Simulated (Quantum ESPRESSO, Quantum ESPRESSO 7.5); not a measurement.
## 1T-BiTeI, 1 layer: a series in the field along the normal

What law, if any, do the results for 1T-BiTeI, 1 layer follow against the field along the normal?

Main program and level: Quantum ESPRESSO 7.5; plane-wave DFT, PBE, PseudoDojo fully relativistic norm-conserving pseudopotentials (geometry by pw.x at PBE-D3(BJ), GBRV ultrasoft).

**1. Set-up**

The cell holds 3 atoms: 1 I, 1 Bi and 1 Te. Its edges and angles: a = 4.377 Å, b = 4.377 Å, c = 20.226 Å, α = 90.0°, β = 90.0°, γ = 120.0°. It derives from BiTeI. Vacuum lies along c.

Set-up: Cell and atoms are relaxed without a field with a D3(BJ) correction and then held. Sawtooth field with dipole correction, 17 Å of vacuum in the starting cell, Fermi-Dirac smearing of 0.002 Ry; bands along a path at each field. Spin-orbit coupling with fully relativistic files.

Members -0.1, 0.2 and -0.2 took the same steps and show in the table alone.

This sheet is a model structure: its symmetry is held, and its stability is not tested here.

**2. Relaxing cell and ions of the reference**

What the set-up leaves free in this member is relaxed.

File ref.relax.in:

```
&control
  prefix = 'ref.relax'
  outdir = './out'
  pseudo_dir = './pseudo'
  nstep = 80
  forc_conv_thr = 0.0004
  calculation = 'vc-relax'
  etot_conv_thr = 1e-06
/
&system
  ibrav = 0
  nat = 3
  ntyp = 3
  ecutwfc = 50
  ecutrho = 250
  vdw_corr = 'grimme-d3'
  dftd3_version = 4
  occupations = 'smearing'
  smearing = 'fd'
  degauss = 0.004
/
&electrons
  conv_thr = 1e-09
  mixing_beta = 0.4
  electron_maxstep = 120
  mixing_mode = 'plain'
/
&ions
/
&cell
  cell_dofree = '2Dxy'
  press_conv_thr = 0.3
/
ATOMIC_SPECIES
  I   126.9045  i_pbe_v1.uspp.F.UPF
  Bi  208.9804  bi_pbe_v1.uspp.F.UPF
  Te  127.6000  te_pbe_v1.uspp.F.UPF
CELL_PARAMETERS angstrom
  4.37725000000000 0.00000000000000 0.00000000000000
  -2.18862500000000 3.79080969871543 0.00000000000000
  0.00000000000000 0.00000000000000 20.22564813856289
ATOMIC_POSITIONS crystal
  I   0.666666666700 0.333333333300 0.420258472894
  Bi  0.000000000000 0.000000000000 0.503571628694
  Te  0.333333333300 0.666666666700 0.579741527106
K_POINTS automatic
  6 6 1 0 0 0
```

Command:

```
OMP_NUM_THREADS=1 mpirun -n 4 pw.x -nk 2 -in ref.relax.in > ref.relax.out
```

Output:

```text
Program PWSCF v.7.5 starts
[citation notice left out]

     Parallel version (MPI & OpenMP), running on       4 processor cores
     Number of MPI processes:                 4
     Threads/MPI process:                     1

     MPI processes distributed on     1 nodes
[...]
Current dimensions of program PWSCF are:
     Max number of different atomic species (ntypx) = 10
     Max number of k-points (npk) =  40000
     Max angular momentum in pseudopotentials (lmaxx) =  4
     Message from routine setup:
     using ibrav=0 with symmetry is DISCOURAGED, use correct ibrav instead

     K-points division:     npool     =       2
     R & G space division:  proc/nbgrp/npool/nimage =       2
     Subspace diagonalization in iterative solution of the eigenvalue problem:
     a serial algorithm will be used

     Parallelization info
     --------------------
     sticks:   dense  smooth     PW     G-vecs:    dense   smooth      PW
     Min         582     477    132                75519    54129    8278
     Max         583     478    133                75526    54134    8279
     Sum        1165     955    265               151045   108263   16557

     Using Slab Decomposition

     bravais-lattice index     =            0
     lattice parameter (alat)  =       8.2718  a.u.
     unit-cell volume          =    2264.8132 (a.u.)^3
     number of atoms/cell      =            3
     number of atomic types    =            3
     number of electrons       =        28.00
     number of Kohn-Sham states=           18
     kinetic-energy cutoff     =      50.0000  Ry
     charge density cutoff     =     250.0000  Ry
     scf convergence threshold =      1.0E-09
     mixing beta               =       0.4000
     number of iterations used =            8  plain     mixing
     energy convergence thresh.=      1.0E-06
     force convergence thresh. =      4.0E-04
     press convergence thresh. =      3.0E-01
     Exchange-correlation= SLA  PW   PBE  PBE
                           (   1   4   3   4   0   0   0)
     nstep                     =           80

     celldm(1)=   8.271804  celldm(2)=   0.000000  celldm(3)=   0.000000
     celldm(4)=   0.000000  celldm(5)=   0.000000  celldm(6)=   0.000000

     crystal axes: (cart. coord. in units of alat)
               a(1) = (   1.000000   0.000000   0.000000 )
               a(2) = (  -0.500000   0.866025   0.000000 )
               a(3) = (   0.000000   0.000000   4.620629 )

     reciprocal axes: (cart. coord. in units 2 pi/alat)
               b(1) = (  1.000000  0.577350 -0.000000 )
               b(2) = (  0.000000  1.154701  0.000000 )
               b(3) = (  0.000000 -0.000000  0.216421 )

     PseudoPot. # 1 for I  read from file:
     ./pseudo/i_pbe_v1.uspp.F.UPF
     Pseudo is Ultrasoft + core correction, Zval =  7.0
     Generated by new atomic code, or converted to UPF format
     Using radial grid of  893 points,  6 beta functions with:
                l(1) =   0
                l(2) =   0
                l(3) =   1
                l(4) =   1
                l(5) =   2
                l(6) =   2
     Q(r) pseudized with  8 coefficients,  rinner =    1.500   1.500   1.500
                                                       1.500   1.500

     PseudoPot. # 2 for Bi read from file:
     ./pseudo/bi_pbe_v1.uspp.F.UPF
     Pseudo is Ultrasoft + core correction, Zval = 15.0
     Generated by new atomic code, or converted to UPF format
     Using radial grid of  899 points,  6 beta functions with:
                l(1) =   0
                l(2) =   0
                l(3) =   1
                l(4) =   1
                l(5) =   2
                l(6) =   2
     Q(r) pseudized with  6 coefficients,  rinner =    1.000   1.000   1.000
                                                       1.000   1.000

     PseudoPot. # 3 for Te read from file:
     ./pseudo/te_pbe_v1.uspp.F.UPF
     Pseudo is Ultrasoft + core correction, Zval =  6.0
     Generated by new atomic code, or converted to UPF format
     Using radial grid of  891 points,  5 beta functions with:
                l(1) =   0
                l(2) =   0
                l(3) =   1
                l(4) =   1
                l(5) =   2
     Q(r) pseudized with  6 coefficients,  rinner =    1.800   1.800   1.800
                                                       1.800   1.800

     atomic species   valence    mass     pseudopotential
     I                 7.00   126.90450     I ( 1.00)
     Bi               15.00   208.98040     Bi( 1.00)
     Te                6.00   127.60000     Te( 1.00)

      6 Sym. Ops. (no inversion) found

   Cartesian axes

     site n.     atom                  positions (alat units)
         1        I      tau(   1) = (   0.5000000   0.2886751   1.9418585  )
         2        Bi     tau(   2) = (   0.0000000   0.0000000   2.3268177  )
         3        Te     tau(   3) = (  -0.0000000   0.5773503   2.6787705  )

     --------------------------------------------
     DFT-D3 Dispersion Correction (3-body terms):
     --------------------------------------------
       Reference C6 values for interpolation:

         atom   Coordination number   C6
         Te         0.000           851.07
         Te         0.981           850.20
         Te         1.964           837.16
         I          0.000           703.93
         I          0.997           717.00
         Bi         0.000          1235.06
         Bi         0.982          1188.09
         Bi         1.966          1132.10
         Bi         2.950          1067.76

       Values used:

         atom   Coordination number  R0_AB[au]  C6      C8
         I          3.292            3.532    717.00  65856.01
         Bi         6.035            3.890   1067.76 147315.96
         Te         3.117            3.676    837.16  84978.06

         Molecular C6 ( Ry / a.u.^6 ) =      7805.74

     number of k points=     7  Fermi-Dirac smearing, width (Ry)=  0.0040
                       cart. coord. in units 2pi/alat
        k(    1) = (   0.0000000   0.0000000   0.0000000), wk =   0.0555556
        k(    2) = (   0.0000000   0.1924501   0.0000000), wk =   0.3333333
        k(    3) = (   0.0000000   0.3849002   0.0000000), wk =   0.3333333
        k(    4) = (   0.0000000  -0.5773503   0.0000000), wk =   0.1666667
        k(    5) = (   0.1666667   0.2886751   0.0000000), wk =   0.3333333
        k(    6) = (   0.1666667   0.4811252   0.0000000), wk =   0.6666667
        k(    7) = (   0.3333333   0.5773503   0.0000000), wk =   0.1111111

[...]
0.00000000   0.00006592   0.00000000            0.00        9.70        0.00
   0.00000000  -0.00000000   0.00011505            0.00       -0.00       16.92

     Energy error            =      8.1E-03 Ry
     Gradient error          =      4.7E-02 Ry/Bohr
     Cell gradient error     =      9.7E+00 kbar

     number of scf cycles    =   3
     number of bfgs steps    =   2

     enthalpy           old  =    -277.5403737499 Ry
     enthalpy           new  =    -277.5484462431 Ry

     CASE: enthalpy          _new < enthalpy          _old

     new trust radius        =       0.1203072395 bohr
     new conv_thr            =       0.0000000010 Ry

     new unit-cell volume =   2313.38535 a.u.^3 (   342.80834 Ang^3 )
     density =      2.24509 g/cm^3

CELL_PARAMETERS (angstrom)
   4.423939204   0.000000000   0.000000000
  -2.211969602   3.831243736   0.000000000
   0.000000000   0.000000000  20.225648139

ATOMIC_POSITIONS (crystal)
I                0.6666666667        0.3333333333        0.4131046568
Bi              -0.0000000000       -0.0000000000        0.5054936880
Te               0.3333333333        0.6666666667        0.5849732838

[...]
NEW-OLD atomic charge density approx. for the potential
     New effective cutoffs (rho, wfc):  249.81   49.99

     Check: negative core charge=   -0.000001

     negative rho (up, down):  4.479E-02 0.000E+00

     total cpu time spent up to now is       59.7 secs

     per-process dynamical memory:    82.6 Mb

[...]
!    total energy              =    -277.55683889 Ry
[...]
Total force =     0.037927     Total SCF correction =     0.000047
[...]
number of bfgs steps    =   3
[...]
new trust radius        =       0.1804608593 bohr
[...]
!    total energy              =    -277.56229379 Ry
[...]
Total force =     0.009183     Total SCF correction =     0.000082
[...]
number of bfgs steps    =   4
[...]
new trust radius        =       0.0414528451 bohr
[...]
!    total energy              =    -277.56257323 Ry
[...]
Total force =     0.003609     Total SCF correction =     0.000015
[...]
number of bfgs steps    =   5
[...]
new trust radius        =       0.0190982172 bohr
[...]
!    total energy              =    -277.56269716 Ry
[...]
Total force =     0.001609     Total SCF correction =     0.000015
[...]
number of bfgs steps    =   6
[...]
new trust radius        =       0.0210080389 bohr
[...]
!    total energy              =    -277.56289048 Ry
[...]
Total force =     0.000914     Total SCF correction =     0.000008
[...]
number of bfgs steps    =   7
[...]
new trust radius        =       0.0315120583 bohr
[...]
!    total energy              =    -277.56323933 Ry
[...]
Total force =     0.002728     Total SCF correction =     0.000002
[...]
number of bfgs steps    =   8
[...]
new trust radius        =       0.0472680875 bohr
[...]
!    total energy              =    -277.56365488 Ry
[...]
Total force =     0.004275     Total SCF correction =     0.000007
[...]
number of bfgs steps    =   9
[...]
new trust radius        =       0.0709021313 bohr
[...]
!    total energy              =    -277.56409547 Ry
[...]
Total force =     0.004869     Total SCF correction =     0.000004
[...]
number of bfgs steps    =  10
[...]
new trust radius        =       0.0721379928 bohr
[...]
!    total energy              =    -277.56432795 Ry
[...]
Total force =     0.003244     Total SCF correction =     0.000010
[...]
number of bfgs steps    =  11
[...]
new trust radius        =       0.0107049600 bohr
[...]
!    total energy              =    -277.56436691 Ry
[...]
Total force =     0.001468     Total SCF correction =     0.000002
[...]
number of bfgs steps    =  12
[...]
new trust radius        =       0.0123242802 bohr
[...]
!    total energy              =    -277.56437806 Ry
[...]
Total force =     0.000244     Total SCF correction =     0.000005
[...]
number of bfgs steps    =  13
[...]
new trust radius        =       0.0014317272 bohr
[...]
Self-consistent Calculation

     iteration #  1     ecut=    50.00 Ry     beta= 0.40
     Davidson diagonalization with overlap
     ethr =  1.00E-06,  avg # of iterations =  2.0

     Threshold (ethr) on eigenvalues was too large:
     Diagonalizing with lowered threshold

     Davidson diagonalization with overlap
     ethr =  2.17E-10,  avg # of iterations =  5.3

     negative rho (up, down):  3.967E-02 0.000E+00

     total cpu time spent up to now is      295.6 secs

     total energy              =    -277.56437816 Ry
     estimated scf accuracy    <       0.00000002 Ry

[...]
iteration #  6     ecut=    50.00 Ry     beta= 0.40
[...]
negative rho (up, down):  3.967E-02 0.000E+00

[...]
End of self-consistent calculation

          k = 0.0000 0.0000 0.0000 ( 13611 PWs)   bands (ev):

   -24.4692 -24.4692 -24.4625 -24.4571 -24.4571 -14.5911 -13.2095 -10.0181
    -3.7316  -2.9423  -2.9423  -2.3974  -2.3043  -2.3043  -0.3064   0.3583
     0.3583   2.9862

          k = 0.0000 0.1941 0.0000 ( 13522 PWs)   bands (ev):

   -24.4708 -24.4656 -24.4605 -24.4590 -24.4574 -14.3939 -13.0945 -10.2100
    -4.2973  -3.6656  -3.3634  -3.0562  -2.3631  -1.9738   0.0829   0.7263
     0.9191   3.3220

          k = 0.0000 0.3882 0.0000 ( 13528 PWs)   bands (ev):

   -24.4754 -24.4632 -24.4609 -24.4553 -24.4547 -13.9006 -12.8134 -10.8030
    -5.3491  -4.3332  -3.9378  -3.0967  -2.6335  -2.5622   0.3741   1.1436
     1.3450   3.1904

          k =-0.0000-0.5822 0.0000 ( 13518 PWs)   bands (ev):

   -24.4780 -24.4647 -24.4607 -24.4521 -24.4520 -13.5699 -12.5870 -11.2973
    -5.7570  -4.4773  -4.1643  -3.3426  -2.7471  -2.6641   0.3760   1.2354
     1.2596   2.9024

          k = 0.1681 0.2911 0.0000 ( 13529 PWs)   bands (ev):

   -24.4722 -24.4635 -24.4613 -24.4586 -24.4547 -14.0437 -12.8909 -10.6149
    -4.8528  -4.6492  -3.7411  -3.1019  -2.8271  -2.0665   0.5280   1.0186
     1.3188   3.6050

          k = 0.1681 0.4852 0.0000 ( 13516 PWs)   bands (ev):

   -24.4744 -24.4631 -24.4624 -24.4557 -24.4520 -13.5955 -12.5534 -11.2860
    -5.5122  -4.8734  -4.3638  -3.2974  -2.9068  -2.4111   0.7966   1.1661
     1.4426   3.5596

[...]
the Fermi energy is    -1.0869 ev

!    total energy              =    -277.56437817 Ry
     estimated scf accuracy    <          3.5E-12 Ry
     smearing contrib. (-TS)   =      -0.00000000 Ry
     internal energy E=F+TS    =    -277.56437817 Ry

     The total energy is F=E-TS. E is the sum of the following terms:
     one-electron contribution =    -677.38177651 Ry
     hartree contribution      =     344.60359230 Ry
     xc contribution           =    -127.41456476 Ry
     ewald contribution        =     182.68836201 Ry
     DFT-D3 Dispersion         =      -0.05999121 Ry

     convergence has been achieved in   6 iterations

     negative rho (up, down):  3.967E-02 0.000E+00

     Forc
```

Elapsed: 5.7 min, on 4 MPI ranks of Arm Neoverse V1, shared host; peak memory 0.86 GiB.

Step by step:

```tsv
step	energy less that of the first step (eV)	largest force (eV/Å)	volume (Å³)
1	0.0000	1.8747	335.61
2	-0.1262	1.5455	337.70
3	-0.2360	1.2112	339.84
4	-0.3502	0.7604	342.81
5	-0.4244	0.1789	346.74
6	-0.4282	0.0662	347.14
7	-0.4299	0.0327	346.78
8	-0.4325	0.0183	345.80
9	-0.4373	0.0573	343.54
10	-0.4429	0.0894	340.18
11	-0.4489	0.1016	335.16
12	-0.4521	0.0679	330.10
13	-0.4526	0.0308	329.58
14	-0.4528	0.0051	329.89
15	-0.4528	0.0033	329.99
16	-0.4528	0.0038	329.99
```

```tsv
cell as run	before	after	change
a (Å)	4.377	4.340	-0.8 %
b (Å)	4.377	4.340	-0.8 %
```

The atoms that moved most (Å, along periodic axes as changes of fractional coordinates times the final cell, across vacuum about the mean position):

```tsv
atom	dx	dy	dz	length
I1	0.000	0.000	-0.331	0.331
Te3	0.000	0.000	0.261	0.261
Bi2	0.000	0.000	0.070	0.070
```

The relaxed structure:

```
I Bi Te
1.0
     4.34045    0.00000    0.00000
    -2.17023    3.75894    0.00000
     0.00000    0.00000   20.22565
I Bi Te
1 1 1
Direct
  0.66667 0.33333 0.40390
  0.00000 0.00000 0.50703
  0.33333 0.66667 0.59265
```

 The last row is no step: it is a fresh SCF in the final cell with a new plane-wave basis, +0 meV from the row before.

Read from the output:

| Quantity | Value |
| --- | --- |
| free energy | -3776.4557 eV |
| Fermi energy | -1.087 eV |

[end of part 1 of 4]

[Logs are printed without paths, hosts, clocks, repeated set-up lines and the standing remarks that a program may print on its own settings, such as how far it seeks lower states.]

[Hosts, paths, dates, database ids (printed as entryN), source tags and the programs' standing remarks are cut or masked in the printed files.]

[Maps of the electrostatic potential energy from the unnamed code leave out the sawtooth potential of an applied field or a dipole correction, so their vacuum need not be flat; planar profiles and work functions include it.]
